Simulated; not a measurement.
# Stack of 1T-IrSeTe under F-SiSi-F chair, unshifted in a perpendicular field, part 3 of 4

Aim: how the stack of 1T-IrSeTe under F-SiSi-F chair, unshifted screens a field along its normal, and what the field does to its bands. A positive field points along +c.

Plane-wave DFT, PBE-D3(BJ), built-in PAW (the session's first sound run).

So far. Step 7 (Atoms held, field 0.25 V/Å): The dipole is 0.106 e·Å, 0.174 e·Å from its value without field. Step 8 (Single point, field -0.25 V/Å): The dipole is -0.245 e·Å, -0.176 e·Å from its value without field.

### Step 9. Response, atoms held

This step: plane-wave DFT, PBE-D3(BJ), built-in PAW; response to a field along the normal, atoms held.

The dipoles give the slope, and the difference of two potentials shows where the field is screened.

Numbers from this step:

| Property | Result |
| --- | --- |
| equivalent conductor thickness p/(ε₀AE) | 9.869 Å |
| distance between the outer atoms | 9.004 Å |

The dipole of the cell by applied field:

```csv
applied field (V/Å),dipole of the cell (e·Å)
-0.250,-0.245
-0.030,-0.0895
0.000,-0.0684
0.030,-0.0474
0.150,0.0364
0.250,0.106
```

Local field over the applied field, running mean. From the potentials at -0.03 and 0.03 V/Å; running mean over 2.5 Å. Table of local field over applied field by z:

z (Å), local field over applied field and a bar:
```
      4.5       1.00 ##############################
      5.0       0.99 ##############################
      5.5       0.97 #############################
      6.0       0.93 ############################
      6.5       0.85 #########################
      7.0       0.71 #####################
      7.5       0.55 ################
      8.0       0.38 ###########
      8.5       0.22 ######
      9.0       0.10 ###
      9.5       0.04 #
     10.0       0.02 
     10.5       0.01 
     11.0       0.01 
     11.5       0.02 
     12.0       0.03 #
     12.5       0.04 #
     13.0       0.05 #
     13.5       0.06 #
     14.0       0.07 ##
     14.5       0.08 ##
     15.0       0.06 ##
     15.5       0.08 ##
     16.0       0.13 ####
     16.5       0.20 ######
     17.0       0.28 ########
     17.5       0.43 #############
     18.0       0.58 #################
     18.5       0.70 #####################
     19.0       0.81 ########################
     19.5       0.91 ###########################
     20.0       0.97 #############################
     20.5       0.99 ##############################
     21.0       1.00 ##############################
     21.5       1.00 ##############################
     22.0       1.00 ##############################
     22.5       1.00 ##############################
```

The induced electron density oscillates, so the rows of the table below give means over windows of 1 Å about each position, cut where the curve ends. Its maxima inside the range that stand out by 2 % of the span (Å: e/Å³ per V/Å): 7.7: 0.00322, 11.1: 9.7e-5, 13.6: 2.1e-4, 15.8: 0.00156, 17.4: -1.6e-4, 18.0: -9.8e-4. Its minima: 10.0: -3.0e-4, 12.7: -2.5e-4, 14.8: -6.7e-4, 16.6: -0.00348, 17.9: -0.00157, 18.6: -0.00276.

Electrons, planar mean, per unit field. Induced electron density against z; means over each step:

```csv
z (Å),induced electron density (e/Å³ per V/Å)
5,6.3e-5
6,4.0e-4
7,0.00182
8,0.00245
9,7.7e-4
10,-7.2e-5
11,1.4e-5
12,-1.4e-4
13,-1.2e-4
14,-5.6e-5
15,-1.1e-4
16,-1.4e-4
17,-0.00170
18,-0.00150
19,-0.00154
20,-1.5e-4
21,-8.0e-6
22,-4.3e-7
```

By hand: between -0.03 and 0.03 V/Å the dipole changes by 0.04211 e·Å, a slope of 0.7018 e·Å²/V. A perfect conductor of thickness t has p = ε₀AEt, so t = 180.95 × 0.7018 / 12.869 = 9.87 Å (e/ε₀ = 180.95 V·Å, A in Å²).

The induced dipole is that of a conductor 9.87 Å thick.

### Step 10. Same geometry, cutoff 420 eV, functional LDA

This step: plane-wave DFT, LDA, built-in PAW.

The geometry is kept and the functional is LDA; other changes against the main runs: SCF threshold 1.0e-10 → 1.0e-09 eV, k-mesh 18×18×1 → 6×6×1 and no dispersion term, which doesn't act on the electrons.

input.yaml

```yaml
crystal:
  lattice:
    - [3.8548076117, 0.0, 0.0]
    - [-1.9274038058, 3.3383613184, 0.0]
    - [0.0, 0.0, 27.0044967243]
  atoms:
    - { symbol: Te, position: [0.6666666667, 0.3333333333, 0.3332778275] }
    - { symbol: Ir, position: [0.0, 0.0, 0.3888950978] }
    - { symbol: Se, position: [0.3333333333, 0.6666666667, 0.4307396429] }
    - { symbol: F, position: [0.6666666667, 0.3333333333, 0.519176103] }
    - { symbol: Si, position: [0.6666666667, 0.3333333333, 0.5796063879] }
    - { symbol: Si, position: [0.3333333333, 0.6666666667, 0.6065510807] }
    - { symbol: F, position: [0.3333333333, 0.6666666667, 0.6667221725] }
kpoints:
  mp_grid: { grid: [6, 6, 1] }
hamiltonian:
  xc: lda
scf:
  occupations: { method: fermi_dirac, width: 0.05 }
  convergence: { dr2_threshold: 1.0e-09 }
efield:
  axis: 3
  dipole_correction: true
  ramp_position: 0.97
  ramp_width: 0.06
  amplitude: 0.1
output:
  write_potential: true
  write_density: true
  volumetric_format: npy
```

Run with:

```console
$ dft run input.yaml --threads 4 --pin off --max-ram 6144MiB --backend cpu --events-out ev --progress --plain --runs-dir out
```

Numbers of over 12 decimals in the logs are rounded to 6 here.

The log of the run:

```text
[...]
Crystal: 7 atoms, lattice volume = 347.514 Å³
Basis set: ecut = 420 eV, 6835 PW (Γ)
Bands: 43, of which v1, the nominal top of the filled ones, is band 36 counted from 1 (35 counted from 0)
Symmetry: 6 space group operations
[...]
k-points: 7 of 36 (time reversal used)
[...]
SCF iter   1: F=—  HF=-26681.614156 eV  |F-HF|=—  |Δ(HF+E_count)|=         —  Δρ=4.21e-2  dr2=7.75e0  ethr=3.10e-3  p=0.076 e·Å  D=3.93e-2 V/Å  ΔV_dip=-1.06 eV  dr2_dipole=1.72e-1  V_vac-E_F(+/−)=7.09/5.68 eV  ⟨swp⟩=9.6  Hψ=1442  notcnv=0
[...]
SCF iter  13: F=-26679.814160 eV  HF=-26679.814160 eV  |F-HF|=9.13e-10  |Δ(HF+E_count)|=   7.56e-9  Δρ=4.29e-7  dr2=4.74e-10  ethr=1.41e-12  p=-0.005 e·Å  D=-2.43e-3 V/Å  ΔV_dip=0.07 eV  dr2_dipole=1.30e-11  V_vac-E_F(+/−)=7.00/4.47 eV  ⟨swp⟩=14.3  Hψ=1130  notcnv=0
SCF 1 converged in 13 iterations: F = -26679.814160 eV  dr2 = 4.74e-10
[...]
SCF converged after 13 iterations
Free energy (F): -26679.814160 eV
[...]
Internal energy: -26679.795091 eV  (E = F + TS)
E sigma→0 (E₀):  -26679.804626 eV
Entropy (-TS):   -0.019070 eV (-2.724 meV/atom)
Fermi energy:    -0.335402 eV
Dipole field:    D = -0.002434 V/Å  (p = -0.004674 e·Å, saw-weighted, corrected)
Work function:   not extracted (applied field tilts the vacuum); planar V_es + V_field profile in the machine report
[...]
--- Band table (eV; the first three rows and the last of 7) ---
  k-point 0: bands = [... 32 lower, -0.7222, -0.7222, -0.3141, -0.3141, -0.0921, 2.9490, 2.9490, 3.0316, ... 3 higher]
  k-point 1: bands = [... 32 lower, -1.1647, -0.9186, -0.2784, -0.1110, 0.4624, 1.5540, 2.4594, 2.5849, ... 3 higher]
  k-point 2: bands = [... 32 lower, -1.7392, -1.4426, -0.9378, -0.5759, 0.8394, 1.5763, 2.0907, 2.5045, ... 3 higher]
  k-point 6: bands = [... 32 lower, -3.0390, -1.8444, -1.1390, -0.5933, 0.9555, 2.2978, 3.4297, 3.4485, ... 3 higher]
```

It took 29 s on 4 threads of Arm Neoverse N1, shared host; peak memory 0.72 GiB.

This step gave:

| Item | Value |
| --- | --- |
| energy at zero smearing | -26679.8046 eV |
| dipole along the normal | -0.004674 e·Å |

The dipole is -0.00467 e·Å.

### Step 11. Same geometry, cutoff 420 eV, functional LDA (run 2)

The same run in the opposite field.

input.yaml: that of step 10 with these lines changed.

```diff
@@ -25,3 +25,3 @@
   ramp_width: 0.06
-  amplitude: 0.1
+  amplitude: -0.1
 output:
```

The log of the run:

```text
[...]
Crystal: 7 atoms, lattice volume = 347.514 Å³
Basis set: ecut = 420 eV, 6835 PW (Γ)
Bands: 43, of which v1, the nominal top of the filled ones, is band 36 counted from 1 (35 counted from 0)
Symmetry: 6 space group operations
[...]
k-points: 7 of 36 (time reversal used)
[...]
k-point 0: bands = [... 32 lower, -0.6775, -0.6368, -0.1602, -0.1602, -0.0053, 3.0120, 3.0120, 3.1697, ... 3 higher]
  k-point 1: bands = [... 32 lower, -1.1207, -0.7480, -0.1246, -0.0086, 0.5469, 1.7094, 2.5027, 2.7411, ... 3 higher]
  k-point 2: bands = [... 32 lower, -1.6962, -1.2837, -0.7846, -0.4222, 0.8837, 1.7354, 2.1370, 2.6620, ... 3 higher]
  k-point 6: bands = [... 32 lower, -2.8830, -1.6934, -0.9790, -0.4419, 1.1197, 2.4511, 3.4659, 3.4911, ... 3 higher]
[key lines of the parts left out:]
SCF converged after 13 iterations
Free energy (F): -26679.828723 eV
Fermi energy:    -0.185100 eV
Dipole field:    D = -0.073619 V/Å  (p = -0.141384 e·Å, saw-weighted, corrected)
```

Wall time 66 s (4 threads); peak memory 0.72 GiB.

The dipole is -0.141 e·Å.

### Step 12. Response at this level

This step: plane-wave DFT, LDA, built-in PAW; response to a field along the normal, atoms held.

The two signs of the field give the slope at this level.

This step gave:

* equivalent conductor thickness p/(ε₀AE): 9.612 Å

The induced dipole is that of a conductor 9.61 Å thick.

### Step 13. Same geometry, cutoff 420 eV, functional PBE

This step: plane-wave DFT, PBE, built-in PAW.

The geometry is kept and the functional is PBE; other changes against the main runs: SCF threshold 1.0e-10 → 1.0e-09 eV, k-mesh 18×18×1 → 6×6×1 and no dispersion term, which doesn't act on the electrons.

input.yaml: that of step 11 with these lines changed.

```diff
@@ -16,3 +16,3 @@
 hamiltonian:
-  xc: lda
+  xc: pbe
 scf:
@@ -25,3 +25,3 @@
   ramp_width: 0.06
-  amplitude: -0.1
+  amplitude: 0.1
 output:
```

The log of the run:

```text
[...]
Crystal: 7 atoms, lattice volume = 347.514 Å³
Basis set: ecut = 420 eV, 6835 PW (Γ)
Bands: 43, of which v1, the nominal top of the filled ones, is band 36 counted from 1 (35 counted from 0)
Symmetry: 6 space group operations
[...]
k-points: 7 of 36 (time reversal used)
[...]
k-point 0: bands = [... 32 lower, -0.5585, -0.3889, -0.0013, -0.0013, 0.2244, 3.1827, 3.1827, 3.3512, ... 3 higher]
  k-point 1: bands = [... 32 lower, -0.9999, -0.6005, 0.0282, 0.2271, 0.7732, 1.9233, 2.7257, 2.9267, ... 3 higher]
  k-point 2: bands = [... 32 lower, -1.5740, -1.1331, -0.6360, -0.2685, 1.1387, 1.9464, 2.4181, 2.8469, ... 3 higher]
  k-point 6: bands = [... 32 lower, -2.7345, -1.5398, -0.8504, -0.3003, 1.3183, 2.6702, 3.7526, 3.7724, ... 3 higher]
[key lines of the parts left out:]
SCF converged after 13 iterations
Free energy (F): -27274.344833 eV
Fermi energy:    -0.027489 eV
Dipole field:    D = 0.001003 V/Å  (p = 0.001926 e·Å, saw-weighted, corrected)
```

The job ended after 65 s (4 threads; peak memory 0.71 GiB; 32 s of CPU time).

The dipole is 0.00193 e·Å.

### Step 14. Same geometry, cutoff 420 eV, functional PBE (run 2)

The same run in the opposite field.

input.yaml: that of step 13 with these lines changed.

```diff
@@ -25,3 +25,3 @@
   ramp_width: 0.06
-  amplitude: 0.1
+  amplitude: -0.1
 output:
```

The log of the run:

```text
[...]
Crystal: 7 atoms, lattice volume = 347.514 Å³
Basis set: ecut = 420 eV, 6835 PW (Γ)
Bands: 43, of which v1, the nominal top of the filled ones, is band 36 counted from 1 (35 counted from 0)
Symmetry: 6 space group operations
[...]
k-points: 7 of 36 (time reversal used)
[...]
k-point 0: bands = [... 32 lower, -0.5192, -0.2903, 0.1594, 0.1594, 0.3100, 3.2258, 3.2258, 3.5104, ... 3 higher]
  k-point 1: bands = [... 32 lower, -0.9612, -0.4232, 0.1887, 0.3315, 0.8548, 2.0853, 2.7634, 3.0894, ... 3 higher]
  k-point 2: bands = [... 32 lower, -1.5363, -0.9674, -0.4761, -0.1091, 1.1765, 2.1101, 2.4606, 3.0111, ... 3 higher]
  k-point 6: bands = [... 32 lower, -2.5714, -1.3827, -0.6835, -0.1427, 1.4893, 2.8292, 3.7817, 3.8103, ... 3 higher]
[key lines of the parts left out:]
SCF converged after 13 iterations
Free energy (F): -27274.357986 eV
Fermi energy:    0.130319 eV
Dipole field:    D = -0.069721 V/Å  (p = -0.133898 e·Å, saw-weighted, corrected)
```

The job ended after 93 s (4 threads; peak memory 0.72 GiB).

The dipole is -0.134 e·Å.

### Step 15. Response at this level

This step: plane-wave DFT, PBE, built-in PAW; response to a field along the normal, atoms held.

The induced dipole is that of a conductor 9.55 Å thick.

### Step 16. Same geometry, cutoff 500 eV, functional r2SCAN

This step: plane-wave DFT, r2SCAN, built-in PAW.

The geometry is kept and the functional is r2SCAN; other changes against the main runs: SCF threshold 1.0e-10 → 1.0e-09 eV, cutoff 420 → 500, k-mesh 18×18×1 → 6×6×1 and no dispersion term, which doesn't act on the electrons.

input.yaml: that of step 14 with these lines changed.

```diff
@@ -16,3 +16,3 @@
 hamiltonian:
-  xc: pbe
+  xc: r2scan
 scf:
@@ -25,3 +25,3 @@
   ramp_width: 0.06
-  amplitude: -0.1
+  amplitude: 0.1
 output:
```

The log of the run:

```text
[...]
Crystal: 7 atoms, lattice volume = 347.514 Å³
Basis set: ecut = 500 eV, 8721 PW (Γ), exchange–correlation on 120×120×800 points (64 copies of the dense FFT grid, shifted against one another)
Bands: 43, of which v1, the nominal top of the filled ones, is band 36 counted from 1 (35 counted from 0)
Symmetry: 6 space group operations
[...]
k-point 0: bands = [... 32 lower, -0.8177, -0.5145, -0.1811, -0.1811, 0.1481, 3.1843, 3.1843, 3.3871, ... 3 higher]
  k-point 1: bands = [... 32 lower, -1.2881, -0.7977, -0.1654, 0.0984, 0.7120, 1.9766, 2.7802, 2.9598, ... 3 higher]
  k-point 2: bands = [... 32 lower, -1.9021, -1.3549, -0.8676, -0.4579, 1.1039, 1.9980, 2.5361, 2.8778, ... 3 higher]
  k-point 6: bands = [... 32 lower, -3.0308, -1.7997, -1.1197, -0.5285, 1.3373, 2.7312, 3.9133, 3.9382, ... 3 higher]
[key lines of the parts left out:]
SCF converged after 14 iterations
Free energy (F): -27321.219253 eV
Fermi energy:    -0.218169 eV
Dipole field:    D = 0.004241 V/Å  (p = 0.008144 e·Å, saw-weighted, corrected)
```

Wall time 3.2 min (4 threads); peak memory 1.4 GiB; 79 s of CPU time.

The dipole is 0.00814 e·Å.

### Step 17. Same geometry, cutoff 500 eV, functional r2SCAN (run 2)

The same run in the opposite field.

input.yaml: that of step 16 with these lines changed.

```diff
@@ -25,3 +25,3 @@
   ramp_width: 0.06
-  amplitude: 0.1
+  amplitude: -0.1
 output:
```

The log of the run:

```text
[...]
Crystal: 7 atoms, lattice volume = 347.514 Å³
Basis set: ecut = 500 eV, 8721 PW (Γ), exchange–correlation on 120×120×800 points (64 copies of the dense FFT grid, shifted against one another)
Bands: 43, of which v1, the nominal top of the filled ones, is band 36 counted from 1 (35 counted from 0)
Symmetry: 6 space group operations
[...]
k-point 0: bands = [... 32 lower, -0.7948, -0.4055, -0.0009, -0.0009, 0.2230, 3.2101, 3.2101, 3.5663, ... 3 higher]
  k-point 1: bands = [... 32 lower, -1.2659, -0.6008, 0.0146, 0.2213, 0.7765, 2.1570, 2.8021, 3.1420, ... 3 higher]
  k-point 2: bands = [... 32 lower, -1.8808, -1.1688, -0.6883, -0.2814, 1.1251, 2.1793, 2.5639, 3.0615, ... 3 higher]
  k-point 6: bands = [... 32 lower, -2.8477, -1.6244, -0.9325, -0.3528, 1.5280, 2.9081, 3.9275, 3.9588, ... 3 higher]
[key lines of the parts left out:]
SCF converged after 12 iterations
Free energy (F): -27321.230793 eV
Fermi energy:    -0.039346 eV
Dipole field:    D = -0.064483 V/Å  (p = -0.123839 e·Å, saw-weighted, corrected)
```

Wall time 100 s (4 threads); peak memory 1.4 GiB.

The dipole is -0.124 e·Å.

### Step 18. Response at this level

This step: plane-wave DFT, r2SCAN, built-in PAW; response to a field along the normal, atoms held.

The induced dipole is that of a conductor 9.28 Å thick.

### Step 19. Same geometry, cutoff 420 eV, functional HSE06

This step: plane-wave DFT, HSE06, built-in PAW.

The geometry is kept and the functional is HSE06; other changes against the main runs: SCF threshold 1.0e-10 → 1.0e-09 eV, k-mesh 18×18×1 → 6×6×1 and no dispersion term, which doesn't act on the electrons.

input.yaml: that of step 17 with these lines changed.

```diff
@@ -16,3 +16,3 @@
 hamiltonian:
-  xc: r2scan
+  xc: hse06
 scf:
@@ -25,3 +25,3 @@
   ramp_width: 0.06
-  amplitude: -0.1
+  amplitude: 0.1
 output:
```

The log of the run:

```text
[...]
Crystal: 7 atoms, lattice volume = 347.514 Å³
Basis set: ecut = 420 eV, 6835 PW (Γ)
Bands: 43, of which v1, the nominal top of the filled ones, is band 36 counted from 1 (35 counted from 0)
Symmetry: 6 space group operations
[...]
k-points: 7 of 36 (time reversal used)
[...]
k-point 0: bands = [... 32 lower, -1.3387, -0.4651, -0.0805, -0.0805, 0.3033, 3.3508, 3.3508]
  k-point 1: bands = [... 32 lower, -1.8185, -0.9286, -0.1876, 0.1523, 0.8754, 2.3278, 2.8754]
  k-point 2: bands = [... 32 lower, -2.4712, -1.6300, -1.0962, -0.6056, 1.2329, 2.3685, 2.6918]
  k-point 6: bands = [... 32 lower, -3.3859, -2.2051, -1.5198, -0.9057, 1.7300, 3.1749, 4.1439]
  guard bands above this table: 4 of the run's 43 bands. The solve was not asked for them (output.publish_guard_bands: true or output.eigenvalues: true publishes all)
[key lines of the parts left out:]
Free energy (F): -27282.574873 eV
Fermi energy:    -0.226680 eV
Dipole field:    D = 0.010812 V/Å  (p = 0.020765 e·Å, saw-weighted, corrected)
```

Wall time 23 min (4 threads); peak memory 5.6 GiB.

The dipole is 0.0208 e·Å.

### Step 20. Same geometry, cutoff 420 eV, functional HSE06 (run 2)

The same run in the opposite field.

input.yaml: that of step 19 with these lines changed.

```diff
@@ -25,3 +25,3 @@
   ramp_width: 0.06
-  amplitude: 0.1
+  amplitude: -0.1
 output:
```

The log of the run:

```text
[...]
Crystal: 7 atoms, lattice volume = 347.514 Å³
Basis set: ecut = 420 eV, 6835 PW (Γ)
Bands: 43, of which v1, the nominal top of the filled ones, is band 36 counted from 1 (35 counted from 0)
Symmetry: 6 space group operations
[...]
k-points: 7 of 36 (time reversal used)
[...]
--- Band table (eV; the first three rows and the last of 7) ---
  k-point 0: bands = [... 32 lower, -1.3279, -0.3417, 0.1144, 0.1144, 0.3609, 3.3620, 3.3620]
  k-point 1: bands = [... 32 lower, -1.8081, -0.7155, 0.0073, 0.2898, 0.9214, 2.5193, 2.8875]
  k-point 2: bands = [... 32 lower, -2.3096, -1.4271, -0.9020, -0.4153, 1.2400, 2.5115, 2.7611]
  k-point 6: bands = [... 32 lower, -3.1877, -2.0150, -1.3164, -0.7161, 1.9362, 3.3587, 4.1446]
[...]
[key lines of the parts left out:]
Free energy (F): -27282.583652 eV
Fermi energy:    -0.032413 eV
Dipole field:    D = -0.056704 V/Å  (p = -0.108900 e·Å, saw-weighted, corrected)
```

Wall time 13 min (4 threads); peak memory 5.5 GiB; 9.2 min of CPU time.

The dipole is -0.109 e·Å.

### Step 21. Comparing the runs

Times are for 4 threads of Arm Neoverse N1, shared host. Results by setting:

```csv
no.,functional,field,dipole along the normal (e·Å),time,memory (GiB)
1,lda,0.1 V/Å,-0.004674,29 s,0.72
2,lda,-0.1 V/Å,-0.1414,66 s,0.72
3,pbe,0.1 V/Å,0.001926,65 s,0.71
4,pbe,-0.1 V/Å,-0.1339,93 s,0.72
5,r2scan,0.1 V/Å,0.008144,3.2 min,1.4
6,r2scan,-0.1 V/Å,-0.1238,100 s,1.4
7,hse06,0.1 V/Å,0.02076,23 min,5.6
8,hse06,-0.1 V/Å,-0.1089,13 min,5.5
```

### Step 22. Response at this level

This step: plane-wave DFT, HSE06, built-in PAW; response to a field along the normal, atoms held.

The induced dipole is that of a conductor 9.12 Å thick.

[end of part 3 of 4]

[Logs are printed without paths, hosts, clocks, repeated set-up lines and the standing remarks that a program may print on its own settings, such as how far it seeks lower states.]

[Hosts, paths, dates, database ids (printed as entryN), source tags and the programs' standing remarks are cut or masked in the printed files.]

[Maps of the electrostatic potential energy from the program leave out the sawtooth potential of an applied field or a dipole correction, so their vacuum need not be flat; planar profiles and work functions include it.]
